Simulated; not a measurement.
**The 1T-CoBrI monolayer between two gates**

How does the 1T-CoBrI monolayer take up charge from its gate?

Main program and level: unnamed code; plane-wave DFT, PBE-D3(BJ), built-in PAW.

## Step 1: Starting point

The cell holds 3 atoms: 1 I, 1 Co and 1 Br. Its edges and angles: a = 3.680 Å, b = 3.680 Å, c = 36.363 Å, α = 90.0°, β = 90.0°, γ = 120.0°. Vacuum lies along c.

Structure file:

```cif
data_structure
_symmetry_space_group_name_H-M 'P 1'
_symmetry_Int_Tables_number 1
_cell_length_a 3.6802
_cell_length_b 3.6802
_cell_length_c 36.3626
_cell_angle_alpha 90.000
_cell_angle_beta 90.000
_cell_angle_gamma 120.000
_cell_volume 426.51
loop_
_atom_site_label
_atom_site_type_symbol
_atom_site_fract_x
_atom_site_fract_y
_atom_site_fract_z
_atom_site_occupancy
I1 I 0.66667 0.33333 0.46339 1
Co2 Co 0.00000 0.00000 0.50493 1
Br3 Br 0.33333 0.66667 0.53661 1
```

## Step 2: Relaxing the slab

The starting cell is a guess, so the in-plane lattice and the atoms are relaxed first, with the slab cut off from its images along the normal.

input.yaml reads:

```yaml
crystal:
  lattice:
    - [3.680201, 0.0, 0.0]
    - [-1.8401005, 3.187147557, 0.0]
    - [0.0, 0.0, 36.3626390714]
  atoms:
    - { symbol: I, position: [0.6666666667, 0.3333333333, 0.4633877087] }
    - { symbol: Co, position: [0.0, 0.0, 0.5049295303], spin: 3.0 }
    - { symbol: Br, position: [0.3333333333, 0.6666666667, 0.5366122913] }
  periodic: [true, true, false]
magnetization:
  spin_polarized: true
kpoints:
  mp_grid: { grid: [12, 12, 1] }
hamiltonian:
  xc: pbe
  dispersion: d3bj
scf:
  occupations: { method: fermi_dirac, width: 0.05 }
  convergence: { dr2_threshold: 1.0e-09 }
relax:
  f_tol: 0.004
  max_steps: 90
  cell: {}
output:
  write_potential: true
  write_density: true
  volumetric_format: npy
```

Started as:

```console
$ dft run input.yaml --threads 4 --pin off --max-ram 12288MiB --backend cpu --events-out ev --progress --plain --runs-dir out
```

Numbers of over 12 decimals in the logs are rounded to 6 here.

The program printed:

```text
Warning: relax.cell: scf.convergence.dr2_threshold = 1e-9 eV is looser than the 1.87099573969e-10 eV advised for a relaxation that steers and ends on the stress (1e-10 eV for each atom of the cell: 3, times the square of relax.cell.stress_2d_tol = 0.05 N/m over 12.7 Å (the atoms' height at the walk's start and 5 Å past either face), 3.949e-2 GPa, over a crystal's default 0.05). What an SCF threshold leaves in a stress goes as its square root, and in the free energy as the threshold itself, and one threshold admits the most on a small cell: [figures from the program's tests cut] Set scf.convergence.dr2_threshold to 1.87099573969e-10 eV or tighter. [rest of the remark cut]
Engine: dft, aarch64-unknown-linux-gnu
Pseudopotentials: kind: paw
Pseudopotential: I, paw, valence charge 17, recommended cutoff 420 eV (normal), I.paw
Pseudopotential: Co, paw, valence charge 17, recommended cutoff 420 eV (normal), Co.paw
Pseudopotential: Br, paw, valence charge 7, recommended cutoff 420 eV (normal), Br.paw
Functional definition: PBE
  parameter kappa = 0.804
  parameter beta = 0.066725
  exchange = pbe_x(kappa = kappa, mu = beta*pi^2/3)
  correlation = pbe_c(beta = beta)
Crystal: 3 atoms, lattice volume = 426.510 Å³
Basis set: ecut = 420 eV, 8305 PW (Γ), exchange–correlation on 50×50×500 points (8 copies of the dense FFT grid, shifted against one another)
Bands: 27, of which v1, the nominal top of the filled ones, is band 21 counted from 1 (20 counted from 0)
Symmetry: 6 space group operations
Space group: P3m1 (ITA 156), of the structure as read, at distance tolerance 7.5e-5 Å
Magnetic group: BNS 156.49 (UNI 1279), of the structure as read, at distance tolerance 7.5e-5 Å
k-points: 19 of 144 (time reversal used)
Non-local potential: I, projectors of the file, l = 0: 2, l = 1: 2, l = 2: 2, l = 3: 2
Non-local potential: Co, projectors of the file, l = 0: 3, l = 1: 2, l = 2: 3, l = 3: 1
Non-local potential: Br, projectors of the file, l = 0: 2, l = 1: 2, l = 2: 2
PAW form: soft (Blöchl's): semilocal exchange-correlation on the pseudo side does not see the compensation charge
PAW one-centre angular grid: I, 590 points (default); XC on 64 Gauss nodes
PAW one-centre angular grid: Co, 590 points (default); XC on 64 Gauss nodes
PAW one-centre angular grid: Br, 110 points (default); XC on 64 Gauss nodes
Initial density: superposition of atomic densities (neutral atoms: chi_scale 0, normalization atom)
Starting moments: Σ|m| = 3 μB on 1 of 3 sites
Initial wavefunctions: pseudopotential atomic-orbital guess
Functional: x = pbe(κ = 0.804, μ = 0.219515), c = pbe(β = 0.066725)
iter 1 solved again at ethr=9.67e-4 eV; its pass at ethr=3.10e-3 eV (dr2=3.96e-1 eV) is discarded
SCF iter   1: F=—  HF=-15421.504403 eV  |F-HF|=—  |Δ(HF+E_count)|=         —  Δρ=1.05e-2 (↑4.81e-3 ↓1.05e-2)  dr2=4.04e-1  dr2_m=1.53e-1  M=2.978 μB ∫|m|=2.989 μB  β_m=0.30  ethr=9.67e-4  ⟨swp⟩=1.6  Hψ=10976  notcnv=0
Mixer restart at iter 1: flushing history
preconditioner: auto → LDOS  [metal: Δε(μ)=0.036 eV  Ē_g=10.106 eV  σ=0.050 eV  W_gap=0.18  n_scr=20 (ndim 8)  ℏωp=8.6 eV  f_vac=0.813  D(μ)=5.61/eV (n_scr^D=16)]
spin=Collinear: LDOS preconditioning applied to the charge; magnetization (m = ρ↑ − ρ↓) channel mixes plain (no charge-response kernel on spin).
SCF iter   2: F=—  HF=-15422.081681 eV  |F-HF|=—  |Δ(HF+E_count)|=   5.77e-1  Δρ=7.38e-3 (↑5.21e-3 ↓7.38e-3)  dr2=9.82e-2  dr2_m=1.14e-1  M=2.935 μB ∫|m|=2.948 μB  β_m=0.52  ethr=9.67e-4  ⟨swp⟩=6.0  Hψ=2585  notcnv=0  defer=12
SCF iter   3: F=—  HF=-15422.919786 eV  |F-HF|=—  |Δ(HF+E_count)|=         —  Δρ=2.20e-2 (↑2.07e-2 ↓2.20e-2)  dr2=1.54e-1  dr2_m=1.74e0  M=1.809 μB ∫|m|=1.901 μB  β_m=0.52  ethr=2.39e-4  ⟨swp⟩=5.2  Hψ=2916  notcnv=0  defer=53
Mixer restart at iter 3: flushing history
SCF iter   4: F=—  HF=-15423.100600 eV  |F-HF|=—  |Δ(HF+E_count)|=   1.81e-1  Δρ=2.30e-2 (↑2.17e-2 ↓2.30e-2)  dr2=1.02e-1  dr2_m=1.91e0  M=1.198 μB ∫|m|=1.344 μB  β_m=0.56  ethr=2.39e-4  ⟨swp⟩=4.0  Hψ=2048  notcnv=0  defer=52
SCF iter   5: F=-15423.126860 eV  HF=-15423.142250 eV  |F-HF|=1.54e-2  |Δ(HF+E_count)|=   4.17e-2  Δρ=7.29e-3 (↑7.29e-3 ↓6.03e-3)  dr2=1.42e-2  dr2_m=1.70e-1  M=1.002 μB ∫|m|=1.115 μB  β_m=0.77  ethr=2.39e-4  ⟨swp⟩=4.2  Hψ=2382  notcnv=0  defer=52
SCF iter   6: F=-15423.138950 eV  HF=-15423.140520 eV  |F-HF|=1.57e-3  |Δ(HF+E_count)|=   1.73e-3  Δρ=5.88e-4 (↑3.28e-4 ↓5.88e-4)  dr2=2.94e-3  dr2_m=2.31e-4  M=1.000 μB ∫|m|=1.084 μB  β_m=0.72  ethr=3.47e-5  ⟨swp⟩=4.2  Hψ=2660  notcnv=0  defer=42
SCF iter   7: F=-15423.140039 eV  HF=-15423.140916 eV  |F-HF|=8.77e-4  |Δ(HF+E_count)|=   3.96e-4  Δρ=8.70e-4 (↑8.70e-4 ↓3.99e-4)  dr2=9.78e-4  dr2_m=1.50e-3  M=1.000 μB ∫|m|=1.083 μB  β_m=0.67  ethr=7.17e-6  ⟨swp⟩=3.1  Hψ=2409  notcnv=0  defer=40
SCF iter   8: F=-15423.140714 eV  HF=-15423.140767 eV  |F-HF|=5.28e-5  |Δ(HF+E_count)|=   1.49e-4  Δρ=1.13e-4 (↑1.13e-4 ↓5.75e-5)  dr2=9.30e-5  dr2_m=1.12e-5  M=1.000 μB ∫|m|=1.080 μB  β_m=0.78  ethr=2.39e-6  ⟨swp⟩=3.5  Hψ=2186  notcnv=0  defer=41
SCF iter   9: F=-15423.140775 eV  HF=-15423.140780 eV  |F-HF|=4.55e-6  |Δ(HF+E_count)|=   1.32e-5  Δρ=1.06e-4 (↑6.33e-5 ↓1.06e-4)  dr2=8.67e-6  dr2_m=2.62e-5  M=1.000 μB ∫|m|=1.079 μB  β_m=0.89  ethr=2.27e-7  ⟨swp⟩=3.5  Hψ=2190  notcnv=0  defer=40
SCF iter  10: F=-15423.140781 eV  HF=-15423.140780 eV  |F-HF|=6.90e-7  |Δ(HF+E_count)|=   2.29e-7  Δρ=3.19e-5 (↑3.19e-5 ↓3.11e-5)  dr2=8.79e-7  dr2_m=3.58e-6  M=1.000 μB ∫|m|=1.079 μB  β_m=0.79  ethr=2.12e-8  ⟨swp⟩=3.4  Hψ=2224  notcnv=0  defer=40
SCF iter  11: F=-15423.140781 eV  HF=-15423.140781 eV  |F-HF|=4.83e-8  |Δ(HF+E_count)|=   1.08e-6  Δρ=5.04e-6 (↑4.77e-6 ↓5.04e-6)  dr2=2.07e-8  dr2_m=8.92e-8  M=1.000 μB ∫|m|=1.079 μB  β_m=0.78  ethr=2.14e-9  ⟨swp⟩=3.2  Hψ=2053  notcnv=0  defer=41
SCF iter  12: F=-15423.140781 eV  HF=-15423.140781 eV  |F-HF|=4.74e-9  |Δ(HF+E_count)|=   5.46e-8  Δρ=1.75e-6 (↑9.98e-7 ↓1.75e-6)  dr2=6.44e-9  dr2_m=7.04e-9  M=1.000 μB ∫|m|=1.079 μB  β_m=0.79  ethr=5.06e-11  ⟨swp⟩=3.2  Hψ=2187  notcnv=0  defer=40
SCF iter  13: F=-15423.140781 eV  HF=-15423.140781 eV  |F-HF|=1.35e-9  |Δ(HF+E_count)|=   6.98e-9  Δρ=3.08e-7 (↑1.89e-7 ↓3.08e-7)  dr2=1.10e-9  dr2_m=4.84e-11  M=1.000 μB ∫|m|=1.079 μB  β_m=0.82  ethr=1.57e-11  ⟨swp⟩=2.7  Hψ=1611  notcnv=0  defer=40
SCF iter  14: F=-15423.140781 eV  HF=-15423.140781 eV  |F-HF|=2.37e-9  |Δ(HF+E_count)|=  8.19e-11  Δρ=4.45e-8 (↑4.45e-8 ↓4.43e-8)  dr2=4.78e-11  dr2_m=3.58e-12  M=1.000 μB ∫|m|=1.079 μB  β_m=0.80  ethr=2.68e-12  ⟨swp⟩=3.3  Hψ=1980  notcnv=0  defer=40
[...]
eigensolver tolerance schedule: the retry pair's looser diagonalisation over-reported the residual by 193.26 of it (diagonalisation noise at 0.12 of the residual, at the tolerance the schedule requests for it); recorded, not acted on — ethr = c·dr2/N_el stays at c = 1.0e-1
preconditioner: auto → LDOS  [metal: Δε(μ)=0.053 eV  Ē_g=9.251 eV  σ=0.050 eV  W_gap=0.25  n_scr=18 (ndim 8)  ℏωp=8.6 eV  f_vac=0.812  D(μ)=2.96/eV (n_scr^D=12)]
spin=Collinear: LDOS preconditioning applied to the charge; magnetization (m = ρ↑ − ρ↓) channel mixes plain (no charge-response kernel on spin).
SCF iter   2: F=—  HF=-15423.247423 eV  |F-HF|=—  |Δ(HF+E_count)|=   6.63e-3  Δρ=3.08e-5 (↑3.08e-5 ↓3.08e-5)  dr2=9.60e-7  dr2_m=1.65e-7  M=1.002 μB ∫|m|=1.100 μB  β_m=0.61  ethr=8.82e-9  ⟨swp⟩=4.6  Hψ=3057  notcnv=0
SCF iter   3: F=—  HF=-15423.249157 eV  |F-HF|=—  |Δ(HF+E_count)|=   1.73e-3  Δρ=5.02e-6 (↑5.02e-6 ↓5.01e-6)  dr2=7.20e-8  dr2_m=5.27e-9  M=1.002 μB ∫|m|=1.100 μB  β_m=0.65  ethr=2.34e-9  ⟨swp⟩=3.6  Hψ=2337  notcnv=0  defer=2
SCF iter   4: F=—  HF=-15423.249337 eV  |F-HF|=—  |Δ(HF+E_count)|=   1.80e-4  Δρ=1.05e-6 (↑8.10e-7 ↓1.05e-6)  dr2=9.44e-9  dr2_m=3.82e-10  M=1.002 μB ∫|m|=1.100 μB  β_m=0.65  ethr=1.76e-10  ⟨swp⟩=4.0  Hψ=2611  notcnv=0  defer=16
SCF iter   5: F=—  HF=-15423.249343 eV  |F-HF|=—  |Δ(HF+E_count)|=   5.62e-6  Δρ=8.87e-7 (↑8.87e-7 ↓4.44e-7)  dr2=3.41e-9  dr2_m=3.03e-10  M=1.002 μB ∫|m|=1.100 μB  β_m=0.60  ethr=2.30e-11  ⟨swp⟩=3.1  Hψ=2087  notcnv=0  defer=17
SCF iter   6: F=—  HF=-15423.249343 eV  |F-HF|=—  |Δ(HF+E_count)|=   1.72e-7  Δρ=5.40e-7 (↑5.40e-7 ↓2.36e-7)  dr2=1.23e-9  dr2_m=1.36e-10  M=1.002 μB ∫|m|=1.100 μB  β_m=0.59  ethr=8.33e-12  ⟨swp⟩=2.3  Hψ=1405  notcnv=0  defer=17
SCF iter   7: F=—  HF=-15423.249343 eV  |F-HF|=—  |Δ(HF+E_count)|=   4.51e-8  Δρ=1.64e-7 (↑1.64e-7 ↓5.63e-8)  dr2=1.36e-10  dr2_m=2.06e-11  M=1.002 μB ∫|m|=1.100 μB  β_m=0.65  ethr=2.99e-12  ⟨swp⟩=2.5  Hψ=1714  notcnv=0  defer=17
iter 8 met the thresholds in force, and the SCF goes on: an eigenvalue changes by 1.99 meV, over its tolerance of 0.05 meV (output.eigenvalues, Limitations)
SCF iter   8: F=-15423.249343 eV  HF=-15423.249343 eV  |F-HF|=1.16e-8  |Δ(HF+E_count)|=   6.24e-8  Δρ=2.20e-8 (↑1.62e-8 ↓2.20e-8)  dr2=1.03e-11  dr2_m=8.88e-13  M=1.002 μB ∫|m|=1.100 μB  β_m=0.83  ethr=1.00e-12  ⟨swp⟩=19.0  Hψ=7969  notcnv=0
iter 9 met the thresholds in force, and the SCF goes on: an eigenvalue changes by 3.39 meV, over its tolerance of 0.05 meV (output.eigenvalues, Limitations)
SCF iter   9: F=-15423.249343 eV  HF=-15423.249343 eV  |F-HF|=1.87e-9  |Δ(HF+E_count)|=   9.72e-9  Δρ=9.68e-9 (↑9.68e-9 ↓8.98e-9)  dr2=2.18e-12  dr2_m=3.76e-14  M=1.002 μB ∫|m|=1.100 μB  β_m=1.00  ethr=1.00e-12  ⟨swp⟩=8.8  Hψ=5391  notcnv=0
Mixer restart at iter 9: flushing history
iter 10 met the thresholds in force, and the SCF goes on: an eigenvalue changes by 0.053 meV, over its tolerance of 0.052 meV (output.eigenvalues, Limitations)
SCF iter  10: F=-15423.249343 eV  HF=-15423.249343 eV  |F-HF|=1.07e-10  |Δ(HF+E_count)|=   1.87e-9  Δρ=2.82e-8 (↑2.82e-8 ↓2.11e-8)  dr2=9.55e-11  dr2_m=8.43e-14  M=1.002 μB ∫|m|=1.100 μB  β_m=1.00  ethr=1.00e-12  ⟨swp⟩=9.0  Hψ=5582  notcnv=0  κ⁻¹=1.0e0(r=1)
SCF iter  11: F=-15423.249343 eV  HF=-15423.249343 eV  |F-HF|=6.91e-11  |Δ(HF+E_count)|=  9.09e-12  Δρ=2.39e-9 (↑2.35e-9 ↓2.39e-9)  dr2=2.19e-13  dr2_m=5.98e-16  M=1.002 μB ∫|m|=1.100 μB  ethr=1.00e-12  ⟨swp⟩=6.7  Hψ=5044  notcnv=0
SCF 6 converged in 11 iterations: F = -15423.249343 eV  dr2 = 2.19e-13
relax step   6: F+E_penalty+E_count = -15423.24934340 eV  Δ(F+E_penalty+E_count) = -3.034e-4 eV  max|allowed force component| = 2.238e-4 eV/Å  Δτ_max = 0.0000 Å  P = +0.003 N/m  Ω = 433.800 Å³  fix = [c, alpha, beta]  reactions: c +0.000 N/m  stress off target by 2.79e-3 N/m on what of the cell is left free  SCF on the basis re-selected at this cell (its energy is not comparable with the rows above)  (11 SCF iters)
basis re-selected at this cell: Δ(F+E_penalty+E_count) = -3.034e-4 eV, ΔP = +0.001 N/m vs the last step (what re-selecting the basis moved, of the pressure what is left beyond the Pulay correction that the steps carried, after the strain that the cell walked since its last selection, with what the two solves' SCF thresholds leave and, on support functions, any second-order correction that the steps lacked; it is no m [...]
WARN: The output density's exchange-correlation potential varies sharply where the density is thin. Do not read a vacuum level from v_tot or v_xc, or from such a field of the output density. On a cell that repeats whose density bears no net charge and no dipole along the vacuum's axis use v_es (v_loc + v_h of the components); under efield.dipole_correction with no amplitude use v_es + v_field, which holds any externa [...]
SCF converged after 11 iterations
an eigenvalue changed by more than its tolerance at an iteration that met the thresholds in force, so the SCF went on 3 times, its first undamped step at iteration 9: the last check found none over its tolerance
Magnetization: 1.0015 μB (21.0008 up, 19.9992 down)
Absolute magnetization: 1.0996 μB (∫|ρ↑−ρ↓|, with the PAW one-centre terms)
Spin contamination: 0.0525 ħ² per cell (⟨S²⟩ above its minimum at these occupations)
Per-site moments (μB) at R_I (Å): [(-0.00820478, 1.072673), (0.936957, 1.042539), (0.026340, 1.042539)]
Free energy (F): -15423.249343 eV
Harris-Foulkes:  -15423.249343 eV  (|F-HF|=6.91e-11)
Internal energy: -15423.225476 eV  (E = F + TS)
E sigma→0 (E₀):  -15423.237410 eV
Entropy (-TS):   -0.023868 eV (-7.956 meV/atom)
Fermi energy:    -4.828559 eV
--- Per-component energies (eV) ---
  E_band       = -1301.738798
  E_kinetic    = 773.035632
  E_local      = -105020.036429  (includes V_loc(G=0)·N_el)
  E_nonlocal   = 443.777203
  E_hartree    = 51930.244437
  E_xc         = -548.954151
  E_vxc        = -434.011090  (∫ρ·V_xc dr)
  E_paw        = -8583.287064  (= ΣΔE_a)
  E_vpaw       = -924.993106  (= ΣTr[D̂ρ^β])
  E_aug_tail   = 0.000088  (compensation charges beyond the density's cutoff)
  E_ewald      = 45582.706720
  E_disp       = -0.711911  (pairwise vdW)
  E_smearing   = -0.023868  (= −TS)
  E_closure    = -0.000000  (closes the sum)
  Σ components = -15423.249343   (vs F -15423.249343, Δ=0.00e0)
--- Forces (eV/Å), atoms counted from 1 ---
  atom   1  I     -0.00000000     0.00000000     0.00022373
  atom   2  Co     0.00000000     0.00000000    -0.00000730
  atom   3  Br    -0.00000000    -0.00000000    -0.00021675
  max |Σ_I F_I| component: 3.15e-7 eV/Å
--- 2D stress c σ (N/m, compression-positive) ---
        0.002790       0.000000      -0.000000
        0.000000       0.002790      -0.000000
       -0.000000      -0.000000       0.000000
  P = ½ c Tr σ = 0.0028 N/m
--- Band table (eV; the first three rows and the last of 38) ---
  k-point 0 ↑: bands = [... 17 lower, -6.2258, -6.2258, -5.8555, -4.2436, -4.2436, -1.4178, -0.5621, -0.1184, ... 2 higher]
  k-point 1 ↑: bands = [... 17 lower, -6.1594, -5.9838, -5.7216, -4.5426, -4.3176, -1.2139, -0.3930, 0.0355, ... 2 higher]
  k-point 2 ↑: bands = [... 17 lower, -6.1817, -5.7819, -5.6112, -5.0403, -4.4686, -0.7820, -0.0412, 0.2977, ... 2 higher]
  k-point 18 ↓: bands = [... 17 lower, -5.5386, -5.2803, -5.1899, -4.0280, -3.6470, -0.1711, 1.1503, 2.1806, ... 2 higher]
  the weakly bound empty levels are not read free of the cell's end (no_gap_told)
--- Relaxed structure (5 steps of the walk, 5 accepted, 1 SCFs on fresh bases) ---
  F+E_penalty+E_count = -15423.24934340 eV   max|allowed force component| = 2.238e-4 eV/Å   (the final SCF, on the basis selected at the relaxed cell)
  cell:  # Å, volume = 433.8000 Å³
    - [3.711519, 1.159016230080821e-18, 0]
    - [-1.855760, 3.214270, 0]
    - [0, 0, 36.3626390714]
  atoms:
    - { symbol: I, position: [0.666667, 0.333333, 0.462349] }
    - { symbol: Co, position: [-2.266090767776472e-18, 0, 0.502864] }
    - { symbol: Br, position: [0.333333, 0.666667, 0.539717] }
```

It took 1.8 min on 4 threads of Arm Neoverse V1, shared host; peak memory 0.96 GiB.

The steps of the relaxation:

```csv
step,energy less that of the first step (eV),largest force component (eV/Å),volume (Å³)
1,0.0000,1.1691,426.51
2,-0.0706,0.4634,421.68
3,-0.0972,0.3187,428.93
4,-0.1079,0.0583,434.21
5,-0.1083,0.0002,433.80
6*,-0.1086,0.0002,433.80
```

Relaxation steps marked * repeat the geometry before them on a plane-wave basis chosen anew for their cell, so energy and pressure can jump there.

The run keeps the 6 symmetry operations that it works with, so distortions that break them were not tested.

```csv
cell as run,before,after,change
a (Å),3.680,3.712,+0.9 %
b (Å),3.680,3.712,+0.9 %
```

The atoms that moved most (Å, along periodic axes as changes of fractional coordinates times the final cell, across vacuum about the mean position):

```csv
atom,dx,dy,dz,length
Br3,0.000,0.000,0.113,0.113
Co2,0.000,0.000,-0.075,0.075
I1,0.000,0.000,-0.038,0.038
```

The relaxed structure:

```
I Co Br
1.0
     3.71152    0.00000    0.00000
    -1.85576    3.21427    0.00000
     0.00000    0.00000   36.36264
I Co Br
1 1 1
Direct
  0.66667 0.33333 0.46235
  0.00000 0.00000 0.50286
  0.33333 0.66667 0.53972
```

Numbers from this step:

| Item | Value |
| --- | --- |
| energy at zero smearing | -15423.2374 eV |
| total moment | 1.002 μB |
| site moments | -0.008205, 0.9370, 0.02634 μB |

Site moment by atom:

```csv
atom,site moment (μB)
I1,-0.008
Co2,0.937
Br3,0.026
```

The lattice constant a goes from 3.680 to 3.712 Å.

(Part 1 of 3 ends here.)

[Logs are printed without paths, hosts, clocks, repeated set-up lines and the standing remarks that a program may print on its own settings, such as how far it seeks lower states.]

[Hosts, paths, dates, database ids (printed as entryN), source tags and the programs' standing remarks are cut or masked in the printed files.]

[Maps of the electrostatic potential energy from the program leave out the sawtooth potential of an applied field or a dipole correction, so their vacuum need not be flat; planar profiles and work functions include it.]
